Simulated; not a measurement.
**Simulated STM of Ir(100)-(2x1) missing row**

Aim: Tersoff-Hamann images and vacuum spectra of Ir(100)-(2x1) missing row.

Program: an electronic-structure code. Level of theory: plane-wave DFT, LDA, built-in PAW, in the first sound run; inputs show where later runs differ. Results are calculated unless marked as measured.

Report form: the programs' logs are mostly left out.

### 1. The starting structure

The cell holds 7 atoms: 7 Ir. Its edges and angles: a = 5.431 Å, b = 2.715 Å, c = 22.760 Å, α = 90.0°, β = 90.0°, γ = 90.0°. Vacuum lies along c.

### 2. Relaxing the slab

The structure is relaxed first, because levels and dipoles at a surface follow the positions of the outer atoms.

input.yaml

```yaml
crystal:
  lattice:
    - [5.4305800795, 0.0, 0.0]
    - [0.0, 2.7152900398, 0.0]
    - [0.0, 0.0, 22.76]
  atoms:
    - { symbol: Ir, position: [0.25, 0.5, 0.3734622144] }
    - { symbol: Ir, position: [0.75, 0.5, 0.3734622144] }
    - { symbol: Ir, position: [0.0, 0.0, 0.4578207381] }
    - { symbol: Ir, position: [0.5, 0.0, 0.4578207381] }
    - { symbol: Ir, position: [0.25, 0.5, 0.5421792619] }
    - { symbol: Ir, position: [0.75, 0.5, 0.5421792619] }
    - { symbol: Ir, position: [0.0, 0.0, 0.6265377856] }
kpoints:
  mp_grid: { grid: [5, 10, 1] }
hamiltonian:
  xc: lda
scf:
  occupations: { method: fermi_dirac, width: 0.1 }
  convergence: { dr2_threshold: 1.0e-08 }
efield:
  axis: 3
  dipole_correction: true
  ramp_position: 0.97
  ramp_width: 0.06
relax:
  f_tol: 0.015
  max_steps: 90
  constraints: [{ sites: [0, 1, 2, 3] }]
output:
  write_potential: true
  write_density: true
  volumetric_format: npy
```

Run with:

```
dft run input.yaml --threads 2 --pin off --max-ram 3072MiB --backend cpu --events-out ev --progress --plain --runs-dir out
```

The job ended after 3.5 min (2 threads of Arm Neoverse N1, shared host; peak memory 0.68 GiB).

Step by step:

```tsv
step	energy less that of the first step (eV)	largest force component (eV/Å)
1	0.0000	2.7987
2	-0.3747	0.8137
3	-0.4542	0.3249
4	-0.4691	0.2031
5	-0.4747	0.0345
6	-0.4748	0.0012
```

Forces are held to the 4 operations that the run works with; a distortion that breaks them can't arise in this run.

The atoms that moved most (Å):

```tsv
atom	dx	dy	dz	length
Ir7	0.000	0.000	-0.337	0.337
Ir6	-0.072	0.000	-0.025	0.076
Ir5	0.072	0.000	-0.025	0.076
```

Final coordinates:

```cif
data_structure
_symmetry_space_group_name_H-M 'P 1'
_symmetry_Int_Tables_number 1
_cell_length_a 5.4306
_cell_length_b 2.7153
_cell_length_c 22.7600
_cell_angle_alpha 90.000
_cell_angle_beta 90.000
_cell_angle_gamma 90.000
_cell_volume 335.61
loop_
_atom_site_label
_atom_site_type_symbol
_atom_site_fract_x
_atom_site_fract_y
_atom_site_fract_z
_atom_site_occupancy
Ir1 Ir 0.25000 0.50000 0.37346 1
Ir2 Ir 0.75000 0.50000 0.37346 1
Ir3 Ir 0.00000 0.00000 0.45782 1
Ir4 Ir 0.50000 0.00000 0.45782 1
Ir5 Ir 0.26319 0.50000 0.54109 1
Ir6 Ir 0.73681 0.50000 0.54109 1
Ir7 Ir 0.00000 0.00000 0.61173 1
```

This step gave:

```
energy at zero smearing        : -81636.7208 eV
work function, upper face      : 5.438 eV
work function, lower face      : 5.854 eV
dipole along the normal        : 0.03393 e·Å
step between the vacuum levels : -0.4164 eV
```

The relaxation took 6 steps and lowered the energy by 0.47 eV; the largest force on the free atoms ends at 0.0012 eV/Å.

The work function of the upper face is 5.44 eV.

### 3. Images and spectra

This step: plane-wave DFT, LDA, built-in PAW; Tersoff-Hamann images.

In the Tersoff-Hamann model the current follows the density of the states between the Fermi level and the bias, at the tip's place. That density is a faint tail, so the mesh is dense, empty bands are added and converged tightly, and narrow windows give the spectrum.

input.yaml

```yaml
crystal:
  lattice:
    - [5.4305800795, 0.0, 0.0]
    - [0.0, 2.7152900398, 0.0]
    - [0.0, 0.0, 22.76]
  atoms:
    - { symbol: Ir, position: [0.25, 0.5, 0.3734622144] }
    - { symbol: Ir, position: [0.75, 0.5, 0.3734622144] }
    - { symbol: Ir, position: [0.0, 0.0, 0.4578207381] }
    - { symbol: Ir, position: [0.5, 0.0, 0.4578207381] }
    - { symbol: Ir, position: [0.263188741, 0.5, 0.5410910007] }
    - { symbol: Ir, position: [0.736811259, 0.5, 0.5410910007] }
    - { symbol: Ir, position: [0.0, 0.0, 0.6117272574] }
kpoints:
  mp_grid: { grid: [12, 22, 1] }
hamiltonian:
  xc: lda
scf:
  occupations: { method: fermi_dirac, width: 0.05 }
  convergence: { dr2_threshold: 1.0e-09 }
  n_extra_bands: 17
efield:
  axis: 3
  dipole_correction: true
  ramp_position: 0.97
  ramp_width: 0.06
output:
  band_densities:
    - { e_range: [-0.05, 0] }
    - { e_range: [-0.4, 0] }
    - { e_range: [-1.2, 0] }
    - { e_range: [0, 0.05] }
    - { e_range: [0, 0.4] }
    - { e_range: [0, 1.2] }
    - { e_range: [-2.0, -1.8] }
    - { e_range: [-1.8, -1.6] }
    - { e_range: [-1.6, -1.4] }
    - { e_range: [-1.4, -1.2] }
    - { e_range: [-1.2, -1.0] }
    - { e_range: [-1.0, -0.8] }
    - { e_range: [-0.8, -0.6] }
    - { e_range: [-0.6, -0.4] }
    - { e_range: [-0.4, -0.2] }
    - { e_range: [-0.2, 0.0] }
    - { e_range: [0.0, 0.2] }
    - { e_range: [0.2, 0.4] }
    - { e_range: [0.4, 0.6] }
    - { e_range: [0.6, 0.8] }
    - { e_range: [0.8, 1.0] }
    - { e_range: [1.0, 1.2] }
    - { e_range: [1.2, 1.4] }
    - { e_range: [1.4, 1.6] }
    - { e_range: [1.6, 1.8] }
    - { e_range: [1.8, 2.0] }
  band_residual_tolerance: 0.0001
  dos: { projected: true, e_range: [-5, 4] }
  write_potential: true
  write_density: true
  volumetric_format: npy
```

Run time: 5 min. Hardware: 2 threads; peak memory 2.1 GiB.

This step gave:

| Property | Result |
| --- | --- |
| energy at zero smearing | -81636.6880 eV |
| work function, upper face | 5.456 eV |
| work function, lower face | 5.856 eV |
| dipole along the normal | 0.03260 e·Å |
| decay constant at -0.05 V | 1.242 Å⁻¹ |
| decay constant at -0.4 V | 1.287 Å⁻¹ |
| decay constant at -1.2 V | 1.311 Å⁻¹ |
| decay constant at +0.05 V | 1.279 Å⁻¹ |
| decay constant at +0.4 V | 1.245 Å⁻¹ |
| decay constant at +1.2 V | 1.210 Å⁻¹ |
| step between the vacuum levels | -0.4000 eV |

Tip height over the top atom over a1 and a2. Constant current at the density 1.050e-07 e/Å^3, sample bias +0.05 V.

Values in Å, 12 rows by 16 columns, each cell a mean:
```
5.16 5.15 5.12 5.06 4.98 4.89 4.81 4.73 4.71 4.74 4.82 4.91 5.01 5.07 5.12 5.15
5.16 5.15 5.12 5.06 4.98 4.89 4.80 4.73 4.70 4.74 4.82 4.91 5.01 5.07 5.12 5.15
5.16 5.15 5.11 5.06 4.98 4.89 4.80 4.73 4.70 4.74 4.82 4.91 5.00 5.07 5.12 5.15
5.16 5.14 5.11 5.06 4.98 4.89 4.80 4.73 4.70 4.74 4.82 4.90 5.00 5.07 5.12 5.15
5.16 5.14 5.11 5.06 4.97 4.89 4.80 4.73 4.70 4.74 4.81 4.90 5.00 5.07 5.12 5.15
5.16 5.14 5.11 5.06 4.97 4.89 4.80 4.73 4.70 4.74 4.81 4.90 5.00 5.07 5.11 5.15
5.16 5.14 5.11 5.06 4.97 4.89 4.80 4.73 4.70 4.74 4.81 4.90 5.00 5.07 5.12 5.15
5.16 5.14 5.11 5.06 4.97 4.89 4.80 4.73 4.70 4.74 4.82 4.90 5.00 5.07 5.12 5.15
5.16 5.15 5.11 5.06 4.98 4.89 4.80 4.73 4.70 4.74 4.82 4.91 5.00 5.07 5.12 5.15
5.16 5.15 5.11 5.06 4.98 4.89 4.80 4.73 4.70 4.74 4.82 4.91 5.00 5.07 5.12 5.15
5.16 5.15 5.12 5.06 4.98 4.89 4.81 4.73 4.71 4.74 4.82 4.91 5.01 5.07 5.12 5.15
5.16 5.15 5.12 5.06 4.98 4.89 4.81 4.73 4.71 4.74 4.82 4.91 5.01 5.07 5.12 5.15
```
Columns: a1 from 0 to 0.95; rows upwards: a2 from 0 to 0.95.

Tip height over the top atom over a1 and a2. Constant current at the density 8.567e-07 e/Å^3, sample bias +0.4 V.

Ten even steps from '0' (4.79 Å) to '9' (5.14 Å):
```
99987642100012467899
99987642100012467899
99987642100012467899
99987542100012457899
99987542100012457899
99987542100012457899
99987542100012457899
99987542100012457899
99987542100012457899
99987542100012457899
99987542100012457899
99987542100012457899
99987542100012457899
99987542100012457899
99987542100012457899
99987542100012457899
99987642100012467899
99987642100012467899
99987642100012467899
99987642100012467899
```
Columns: a1 from 0 to 0.95; rows upwards: a2 from 0 to 0.95.

Tip height over the top atom over a1 and a2. Constant current at the density 2.980e-06 e/Å^3, sample bias +1.2 V.

Ten even steps from '0' (4.76 Å) to '9' (5.15 Å):
```
99987643100013467899
99987643100013467899
99987643100013467899
99987643100013467899
99987643100013467899
99987642100012467899
99987642100012467899
99987642100012467899
99987542100012457899
99987542100012457899
99987542100012457899
99987642100012467899
99987642100012467899
99987642100012467899
99987643100013467899
99987643100013467899
99987643100013467899
99987643100013467899
99987643100013467899
99987643100013467899
```
Columns: a1 from 0 to 0.95; rows upwards: a2 from 0 to 0.95.

Tip height over the top atom over a1 and a2. Constant current at the density 3.496e-05 e/Å^3, sample bias -0.05 V.

Values in Å, 12 rows by 16 columns, each cell a mean:
```
3.31 3.28 3.21 3.10 2.90 2.68 2.39 2.11 1.98 2.15 2.44 2.72 2.97 3.12 3.23 3.29
3.30 3.27 3.20 3.09 2.90 2.67 2.39 2.10 1.98 2.15 2.44 2.71 2.96 3.11 3.22 3.28
3.29 3.26 3.20 3.08 2.89 2.66 2.38 2.10 1.98 2.15 2.43 2.70 2.95 3.10 3.21 3.27
3.28 3.25 3.18 3.07 2.88 2.65 2.37 2.10 1.98 2.14 2.42 2.69 2.94 3.09 3.20 3.26
3.27 3.25 3.18 3.06 2.87 2.64 2.37 2.09 1.98 2.14 2.42 2.69 2.93 3.09 3.19 3.25
3.27 3.24 3.17 3.06 2.87 2.64 2.36 2.09 1.98 2.14 2.41 2.68 2.93 3.08 3.19 3.25
3.27 3.24 3.17 3.06 2.87 2.64 2.37 2.09 1.98 2.14 2.41 2.68 2.93 3.08 3.19 3.25
3.28 3.25 3.18 3.07 2.87 2.65 2.37 2.10 1.98 2.14 2.42 2.69 2.94 3.09 3.20 3.26
3.29 3.26 3.19 3.08 2.88 2.66 2.38 2.10 1.98 2.14 2.43 2.70 2.95 3.10 3.20 3.27
3.30 3.27 3.20 3.09 2.90 2.67 2.39 2.10 1.98 2.15 2.44 2.71 2.96 3.11 3.22 3.28
3.31 3.28 3.21 3.10 2.90 2.67 2.39 2.11 1.98 2.15 2.44 2.72 2.97 3.12 3.22 3.29
3.31 3.28 3.21 3.10 2.91 2.68 2.40 2.11 1.98 2.15 2.45 2.72 2.97 3.12 3.23 3.29
```
Columns: a1 from 0 to 0.95; rows upwards: a2 from 0 to 0.95.

Density over a1 and a2. Constant height 5 Å over the top atom, sample bias +0.4 V.

Ten even steps from '0' (0.53 × 1e-6 e/Å³) to '9' (1.22 × 1e-6 e/Å³):
```
99876431000001346789
99876431000001346789
99876431000001346789
99876431000001346789
99876431000001346789
99876431000001346789
99875431000001345789
99875431000001345789
99875421000001245789
99875421000001245789
99875421000001245789
99875431000001345789
99875431000001345789
99876431000001346789
99876431000001346789
99876431000001346789
99876431000001346789
99876431000001346789
99876431000001346789
99876431000001346789
```
Columns: a1 from 0 to 0.95; rows upwards: a2 from 0 to 0.95.

Local density of states 4 A over the top atom against energy, zero at the Fermi level; values in e/(Å³ eV):

```tsv
energy (eV)	mean over the cell	over Ir (atom 7)
-1.90	2.7e-6	5.1e-6
-1.70	2.7e-6	5.2e-6
-1.50	2.5e-6	4.2e-6
-1.30	3.2e-6	5.6e-6
-1.10	1.0e-5	1.9e-5
-0.90	9.8e-6	1.7e-5
-0.70	5.4e-6	6.9e-6
-0.50	2.1e-5	4.0e-5
-0.30	3.4e-5	6.8e-5
-0.10	6.1e-5	1.2e-4
-0.03	6.0e-5	1.1e-4
0.03	2.7e-5	5.0e-5
0.10	3.0e-5	5.4e-5
0.30	2.2e-5	3.2e-5
0.50	1.6e-5	2.7e-5
0.70	3.3e-5	5.2e-5
0.90	3.9e-5	6.5e-5
1.10	2.8e-5	4.6e-5
1.30	3.0e-5	4.7e-5
1.50	3.2e-5	5.0e-5
1.70	3.8e-5	5.9e-5
1.90	5.3e-5	8.6e-5
```

States from -0.4 to 0 eV. Planar mean of the window's density against height over the top atom:

```tsv
height over the top atom (Å)	planar mean of the window's density (e/Å³)
1.50	0.00783
1.75	0.00468
2.00	0.00268
2.25	0.00150
2.50	8.3e-4
2.75	4.5e-4
3.00	2.4e-4
3.25	1.3e-4
3.50	6.9e-5
3.75	3.6e-5
4.00	1.9e-5
4.25	9.9e-6
4.50	5.2e-6
4.75	2.7e-6
5.00	1.4e-6
5.25	7.4e-7
5.50	3.8e-7
5.75	2.0e-7
6.00	1.0e-7
6.25	5.5e-8
6.50	2.9e-8
6.75	1.5e-8
7.00	7.9e-9
```

Projected DOS per atom over height of the atomic layer and energy from the Fermi level. Layers: Ir2 Ir2 Ir2 Ir from below.

Values in states/eV, 22 rows by 4 columns, each cell a mean:
```
0.14 0.17 0.22 0.13
0.16 0.21 0.24 0.17
0.19 0.30 0.22 0.21
0.20 0.27 0.22 0.23
0.31 0.28 0.25 0.30
0.35 0.30 0.31 0.37
0.68 0.74 0.88 0.87
1.55 1.70 1.51 1.40
0.80 0.85 0.90 1.07
1.74 1.21 1.30 1.65
1.84 1.14 1.21 1.85
1.61 0.93 0.93 1.31
1.75 0.90 1.08 1.70
1.59 0.94 1.00 1.47
1.66 0.92 0.93 1.57
1.81 0.89 0.92 2.00
1.32 1.20 1.17 1.64
1.58 1.30 1.23 1.43
1.21 1.17 1.39 0.94
0.92 0.85 1.35 0.85
1.24 1.23 1.56 1.70
0.94 1.05 1.35 1.43
```
Columns: height of the atomic layer (Å) from 8.5 to 13.9 (not evenly spaced); rows upwards: energy from the Fermi level (eV) from -4.97 to 3.92.

Band density in the ca plane at fractional y = 0.500, with atoms of Ir within 0.2 Å of it.

Ten steps, logarithmic in the rise over the least value, from '0' (0.00 × 1e-2 Å⁻³) to '9' (2.60 × 1e-2 Å⁻³), each cell a mean:
```
00000000001345543321233223443334454321000000
00000000012357877741232245775333444321000000
00000000012468999963112488886433333211000000
00000000012468899974112588888643222110000000
00000000012357898973122468877642211000000000
00000000001245665542333357655432110000000000
00000000001233321112332222233321100000000000
00000000001234443322332235434432100000000000
00000000001346777753223368866532111000000000
00000000012357899974112468888643221100000000
00000000012468999973112589887543322110000000
00000000012468989852122367885433333211000000
00000000001346655531232224664334444321000000
00000000001244432211122213432334554321000000
```
Columns run along c (16.0 Å, from fractional 0.13 to 0.83 of the cell), rows up along a (5.4 Å). Atoms in or near the plane, at fractional coordinates: Ir at (0.37, 0.25), Ir at (0.37, 0.75), Ir at (0.54, 0.26), Ir at (0.54, 0.74).

Band density in the ca plane at fractional y = 0.500, with atoms of Ir within 0.2 Å of it.

Ten steps, logarithmic in the rise over the least value, from '0' (0.00 Å⁻³) to '9' (0.27 Å⁻³), each cell a mean:
```
00000000001235554321232123543234554321000000
00000000001356777741121245775333443211000000
00000000001368999973111488886433332210000000
00000000002368999984102588888632221100000000
00000000001357888863112368888632110000000000
00000000001245666532222246655431100000000000
00000000001234443222332112234321000000000000
00000000001234554322232234444421000000000000
00000000001346777752122357877532100000000000
00000000001357889974112478888642111000000000
00000000002368999974101589887532222110000000
00000000001357888862111367785333333210000000
00000000001245666531232134664234444321000000
00000000001234443212232223442234554321000000
```
Columns run along c (16.0 Å, from fractional 0.13 to 0.83 of the cell), rows up along a (5.4 Å). Atoms in or near the plane, at fractional coordinates: Ir at (0.37, 0.25), Ir at (0.37, 0.75), Ir at (0.54, 0.26), Ir at (0.54, 0.74).

Band density in the ca plane at fractional y = 0.500, with atoms of Ir within 0.2 Å of it.

Values in Å⁻³, 8 rows by 16 columns, each cell a mean:
```
0.00 0.00 0.00 0.00 0.05 0.15 0.07 0.02 0.02 0.08 0.04 0.05 0.03 0.01 0.00 0.00
0.00 0.00 0.00 0.01 0.13 0.50 0.41 0.01 0.09 0.32 0.15 0.03 0.02 0.00 0.00 0.00
0.00 0.00 0.00 0.01 0.10 0.37 0.32 0.01 0.07 0.28 0.18 0.01 0.00 0.00 0.00 0.00
0.00 0.00 0.00 0.00 0.04 0.09 0.04 0.02 0.02 0.06 0.04 0.01 0.00 0.00 0.00 0.00
0.00 0.00 0.00 0.00 0.04 0.15 0.07 0.02 0.03 0.12 0.07 0.01 0.00 0.00 0.00 0.00
0.00 0.00 0.00 0.01 0.12 0.47 0.44 0.01 0.09 0.33 0.22 0.02 0.01 0.00 0.00 0.00
0.00 0.00 0.00 0.01 0.11 0.40 0.28 0.01 0.06 0.25 0.10 0.03 0.02 0.00 0.00 0.00
0.00 0.00 0.00 0.00 0.04 0.09 0.04 0.02 0.01 0.05 0.03 0.05 0.04 0.01 0.00 0.00
```
Columns run along c (16.0 Å, from fractional 0.13 to 0.83 of the cell), rows up along a (5.4 Å). Atoms in or near the plane, at fractional coordinates: Ir at (0.37, 0.25), Ir at (0.37, 0.75), Ir at (0.54, 0.26), Ir at (0.54, 0.74).

By hand: a state at energy E under a flat barrier decays with κ = 0.512 √(barrier in eV) Å⁻¹. For the window at +0.05 V the mean barrier is 5.46 − (+0.03) = 5.43 eV, so κ = 1.19 Å⁻¹ for states at the zone centre; the fit gives 1.28 Å⁻¹. It is larger, as for states with momentum along the surface, which decay faster.

Over the biases and setpoints the corrugation runs from 0.35 to 1.6 Å.

### 4. The same run with other settings

A run with a changed input: it repeats the earlier run that gave the images with kpoints.mp_grid.grid from [12, 22, 1] to [3, 6, 1]; its output block differs too.

input.yaml, the sections that differ from step 3:

```yaml
kpoints:
  mp_grid: { grid: [3, 6, 1] }
output:
  band_densities: [{ e_range: [-0.4, 0] }, { e_range: [0, 0.4] }]
  write_potential: true
  write_density: true
  volumetric_format: npy
# crystal, hamiltonian, scf, efield: as in step 3
```

Run time: 25 s. Hardware: 2 threads; peak memory 0.63 GiB.

```tsv
quantity	this run	earlier run	difference
work function, upper face (eV)	5.259	5.456	-0.20
work function, lower face (eV)	5.756	5.856	-0.100
dipole along the normal (e·Å)	0.04051	0.03260	0.0079
decay constant at -0.4 V (Å⁻¹)	1.312	1.287	0.024
decay constant at +0.4 V (Å⁻¹)	1.224	1.245	-0.021
corrugation at +0.4 V, setpoint from 3 Å (Å)	0.9487	0.9289	0.020
```

What moves beyond 0.01 in its unit (for the dipole 0.5 % and 5e-5 e·Å, for corrugations under 0.1 Å a tenth of their size): dipole along the normal (+0.00791 e·Å), work function, upper face (-0.197 eV), work function, lower face (-0.0996 eV), decay constant at -0.4 V (+0.0244 Å⁻¹) and decay constant at +0.4 V (-0.0215 Å⁻¹), among others.

The change shows in the results, which are not taken further.

### 5. A changed input

This step: plane-wave DFT, LDA, built-in PAW; Tersoff-Hamann images, but for the change named below.

Another changed input: it repeats the earlier run that gave the images with accuracy to low and hamiltonian.hubbard to sites: [species: Ir, l: d, u_eff: 5.0], double_counting: fll; its output block differs too.

input.yaml, as its differences from that of step 4:

```diff
@@ -14,5 +14,6 @@
 kpoints:
-  mp_grid: { grid: [3, 6, 1] }
+  mp_grid: { grid: [12, 22, 1] }
 hamiltonian:
   xc: lda
+  hubbard: { sites: [{ species: Ir, l: d, u_eff: 5.0 }], double_counting: fll }
 scf:
@@ -31 +32,2 @@
   volumetric_format: npy
+accuracy: low
```

Elapsed: 6.4 min, on 2 threads; peak memory 2.7 GiB.

```tsv
quantity	this run	earlier run	difference
work function, upper face (eV)	5.864	5.456	0.41
work function, lower face (eV)	6.638	5.856	0.78
dipole along the normal (e·Å)	0.06306	0.03260	0.030
decay constant at -0.4 V (Å⁻¹)	1.325	1.287	0.038
corrugation at -0.4 V, setpoint from 3 Å (Å)	1.385	1.645	-0.26
decay constant at +0.4 V (Å⁻¹)	1.287	1.245	0.041
corrugation at +0.4 V, setpoint from 3 Å (Å)	0.9179	0.9289	-0.011
```

What moves beyond 0.01 in its unit (for the dipole 0.5 % and 5e-5 e·Å, for corrugations under 0.1 Å a tenth of their size): dipole along the normal (+0.0305 e·Å), work function, lower face (+0.782 eV), work function, upper face (+0.408 eV), corrugation at -0.4 V, setpoint from 3 Å (-0.26 Å) and decay constant at +0.4 V (+0.0413 Å⁻¹), among others.

The change shows in the results, which are not taken further.

### 6. What came out

```
work function                                                        : 5.46 eV
filled states, sample bias -0.05 V, setpoint the mean density at 3 Å : corrugation 1.4 Å, highest over Ir
filled states, sample bias -0.05 V, setpoint the mean density at 5 Å : corrugation 0.55 Å, highest over Ir
filled states, sample bias -0.4 V, setpoint the mean density at 3 Å  : corrugation 1.6 Å, highest over Ir
filled states, sample bias -0.4 V, setpoint the mean density at 5 Å  : corrugation 0.69 Å, highest over Ir
filled states, sample bias -1.2 V, setpoint the mean density at 3 Å  : corrugation 1.3 Å, highest over Ir
filled states, sample bias -1.2 V, setpoint the mean density at 5 Å  : corrugation 0.60 Å, highest over Ir
empty states, sample bias +0.05 V, setpoint the mean density at 3 Å  : corrugation 1.2 Å, highest over Ir
empty states, sample bias +0.05 V, setpoint the mean density at 5 Å  : corrugation 0.47 Å, highest over Ir
empty states, sample bias +0.4 V, setpoint the mean density at 3 Å   : corrugation 0.93 Å, highest over Ir
empty states, sample bias +0.4 V, setpoint the mean density at 5 Å   : corrugation 0.35 Å, highest over Ir
empty states, sample bias +1.2 V, setpoint the mean density at 3 Å   : corrugation 0.96 Å, highest over Ir
empty states, sample bias +1.2 V, setpoint the mean density at 5 Å   : corrugation 0.39 Å, highest over Ir
```

**Reading.** The bright spots lie over Ir in the filled states and over Ir in the empty states, with corrugations from 0.35 to 1.6 Å. Between 3 and 5 Å the density falls as exp(−2κz) with κ from 1.21 to 1.31 Å⁻¹, so the current drops by a factor of 11 to 14 per ångström. Windows of 0.1 eV or less hold few states of the mesh, so their images are sensitive to sampling. The Tersoff-Hamann model takes an s-wave tip and leaves out forces between tip and sample. The in-plane cell was held at the value typed in, not relaxed. Spin-orbit coupling is left out, which matters for the bands of elements this heavy.

[Logs are printed without paths, hosts, clocks, repeated set-up lines and the standing remarks that a program may print on its own settings, such as how far it seeks lower states.]

[Hosts, paths, dates, database ids (printed as entryN), source tags and the programs' standing remarks are cut or masked in the printed files.]
